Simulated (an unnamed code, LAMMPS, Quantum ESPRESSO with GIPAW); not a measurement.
# P4Si3Ca10O26: predicting 43Ca and 17O parameters site by site

The model is a phosphosilicate glass of 43 atoms, P4Si3Ca10O26, relaxed by DFT.

```
P Si Ca O
1.0
     8.90136    0.09944    0.26144
     0.09944    8.09618    0.43653
     0.26144    0.43653    8.55026
P Si Ca O
4 3 10 26
Cartesian
  1.7420 7.7844 3.5925
  7.0605 6.7725 0.9788
  4.6635 3.0215 8.5428
  0.6825 3.5195 7.2229
  4.4669 3.9998 3.6933
  6.6826 7.6200 5.1352
  7.4209 4.9684 3.4476
  0.3677 6.8027 6.8009
  6.1781 4.9299 6.7368
  7.5265 1.9218 1.8679
  1.8736 3.1847 2.3572
  4.5040 0.6938 2.3495
  8.4908 2.1129 5.1663
  3.6844 1.2326 5.7617
  1.5685 0.9593 8.5006
  3.1863 6.1624 5.7476
  3.5892 6.0461 0.8001
  1.4886 4.8103 7.0259
  2.1630 7.3774 2.1443
  1.0747 6.6967 4.4386
  8.5763 3.8154 3.5454
  4.5233 4.5693 8.3652
  7.1834 5.9850 4.7424
  6.4993 0.5300 3.4082
  0.8180 1.0380 3.0035
  6.0640 4.0768 3.1420
  5.5994 7.1133 1.3489
  2.5549 7.5773 7.5350
  3.4363 4.8129 2.7073
  4.9509 2.4154 7.1684
  7.7477 5.9381 2.1581
  4.5431 4.5560 5.2063
  3.1185 1.9656 0.6718
  3.0726 8.0831 4.3522
  7.9959 8.0064 0.8291
  7.3917 6.2964 8.2919
  8.1675 3.7258 6.8384
  5.5629 2.2577 0.9644
  7.8189 8.2439 6.1139
  0.3150 2.7074 0.2002
  3.8693 2.4728 3.6909
  5.2716 7.3588 5.9138
  1.3672 2.2909 6.4908
```

Atoms are numbered through the whole cell, in this order.

```
atom       surroundings    further  mean bond (Å)  bridge angle (°)
 Ca8              Ca[6]          -          2.446                 -
 Ca9              Ca[7]          -          2.481                 -
Ca10              Ca[7]          -          2.536                 -
Ca11              Ca[6]          -          2.473                 -
Ca12              Ca[7]          -          2.437                 -
Ca13              Ca[5]          -          2.347                 -
Ca14              Ca[6]          -          2.441                 -
Ca15              Ca[6]          -          2.364                 -
Ca16              Ca[6]          -          2.397                 -
Ca17              Ca[5]          -          2.345                 -
 O18   non-bridging P-O  near 2 Ca          1.535                 -
 O19   non-bridging P-O  near 3 Ca          1.562                 -
 O20   non-bridging P-O  near 2 Ca          1.531                 -
 O21  non-bridging Si-O  near 3 Ca          1.635                 -
 O22   non-bridging P-O  near 2 Ca          1.564                 -
 O23   bridging Si-O-Si  near 1 Ca          1.709               142
 O24  non-bridging Si-O  near 2 Ca          1.639                 -
 O25   non-bridging P-O  near 3 Ca          1.589                 -
 O26   bridging Si-O-Si  near 1 Ca          1.672               138
 O27   non-bridging P-O  near 2 Ca          1.545                 -
 O28             free O  near 5 Ca          2.406                 -
 O29  non-bridging Si-O  near 2 Ca          1.642                 -
 O30   non-bridging P-O  near 2 Ca          1.529                 -
 O31    bridging P-O-Si          -          1.623               143
 O32  non-bridging Si-O  near 2 Ca          1.614                 -
 O33   non-bridging P-O  near 3 Ca          1.579                 -
 O34   non-bridging P-O  near 3 Ca          1.561                 -
 O35   non-bridging P-O  near 3 Ca          1.556                 -
 O36   non-bridging P-O  near 2 Ca          1.539                 -
 O37   non-bridging P-O  near 2 Ca          1.560                 -
 O38   non-bridging P-O  near 2 Ca          1.549                 -
 O39  non-bridging Si-O  near 2 Ca          1.624                 -
 O40   non-bridging P-O  near 3 Ca          1.577                 -
 O41  non-bridging Si-O  near 3 Ca          1.640                 -
 O42  non-bridging Si-O  near 3 Ca          1.633                 -
 O43   non-bridging P-O  near 3 Ca          1.586                 -
```

Q: Estimate the NMR parameters of these atoms (PBE; GIPAW shieldings, PAW field gradients).

σ_iso holds no macroscopic shape term. C_Q is for 43Ca and 17O.

```
atom  σ_iso (ppm)  span (ppm)  C_Q (MHz)   η_Q
 Ca8         1017         156       6.25  0.77
 Ca9         1074          94       3.72  1.00
Ca10         1092         112      -3.20  0.64
Ca11         1078         134      -4.14  0.93
Ca12         1051          67       2.87  0.48
Ca13         1031         198      -5.87  0.90
Ca14         1072          77       3.92  0.96
Ca15         1025          89       2.80  0.97
Ca16         1032         216       4.99  0.64
Ca17         1051          85      -3.64  0.49
 O18        109.8           -      -5.65  0.10
 O19         95.2           -      -5.82  0.28
 O20        102.8           -      -5.59  0.15
 O21        118.5           -      -3.64  0.13
 O22         81.6           -      -5.84  0.30
 O23        167.9           -      -6.20  0.53
 O24         81.1           -      -3.45  0.16
 O25         92.1           -      -5.66  0.10
 O26        172.0           -      -5.45  0.26
 O27        111.8           -      -6.18  0.07
 O28       -143.9           -       1.06  0.60
 O29         73.4           -      -3.12  0.15
 O30        107.3           -      -5.19  0.49
 O31        152.1           -      -7.74  0.29
 O32         70.2           -      -3.17  0.28
 O33        101.1           -      -5.50  0.17
 O34         67.2           -      -5.07  0.15
 O35        123.8           -      -5.94  0.43
 O36        106.8           -      -5.87  0.27
 O37         90.9           -      -5.74  0.16
 O38         77.6           -      -5.58  0.27
 O39         48.7           -      -3.52  0.42
 O40         99.8           -      -6.02  0.07
 O41         87.9           -      -2.25  0.38
 O42        105.9           -      -3.30  0.70
 O43         97.1           -      -5.35  0.14
```

The 43Ca shift (read from the shieldings) falls as the mean bond lengthens (correlation -0.71 over 10 atoms). Non-bridging oxygens have smaller couplings than bridging ones (mean P_Q 4.9 against 6.6 MHz), as their bonds to the modifiers are more ionic. The shares of structural units belong to this one small cell, cooled at 50 K/ps, and are not those of a real glass; strain and the lack of motion tend to raise C_Q of tetrahedral and modifier sites. With so few bridging anions this composition lies at or beyond the edge of glass formation, so the cell is a disordered model more than a glass that can be cast. In tests on four oxide crystals this set-up gave field gradients 4 to 9 % above those of a second PAW code at oxygen, and 6 % below at Al in corundum. Semilocal functionals place the empty d states of Ca too low, which deshields neighbouring O and F too much. The response used a single k-point, (¼, ¼, ¼). In tests on three oxide cells of about 25 atoms that left errors of 1 to 3.5 ppm on Si and Al, under 1 ppm on B, Li and H and 5 to 12 ppm on O (r.m.s., against a shifted 2×2×2 mesh); other nuclei were not tested. Spans missed by up to 10 ppm on Si and Al and by tens of ppm on O, so none are given for anions.

Simulated data, not a measurement (program: the unnamed code and Quantum ESPRESSO with GIPAW).

Measured cost of this study's runs, whether or not they are used above (PBE, Ca10Si3P4O26, 43 atoms), on shared hosts:

| program | run | k-mesh | cutoff | hardware | wall time |
| --- | --- | --- | --- | --- | --- |
| unnamed code | SCF and fields at the nuclei | 2×2×2 | 420 eV | 4 threads of Arm Neoverse V1 | 40 s |

Each time is that of one step. Some steps read the files of earlier runs, which need not all be listed here.

[Logs are printed without paths, hosts, clocks, repeated set-up lines and the standing remarks that a program may print on its own settings, such as how far it seeks lower states.]

[Hosts, paths, dates, database ids (printed as entryN), source tags and the programs' standing remarks are cut or masked in the printed files.]

[Where a shifted k mesh is named, it is that of the shielding runs; field gradients and relaxations by the unnamed code can have run on the unshifted mesh.]

[This study's Quantum ESPRESSO runs used a patched development version (8.0dev).]
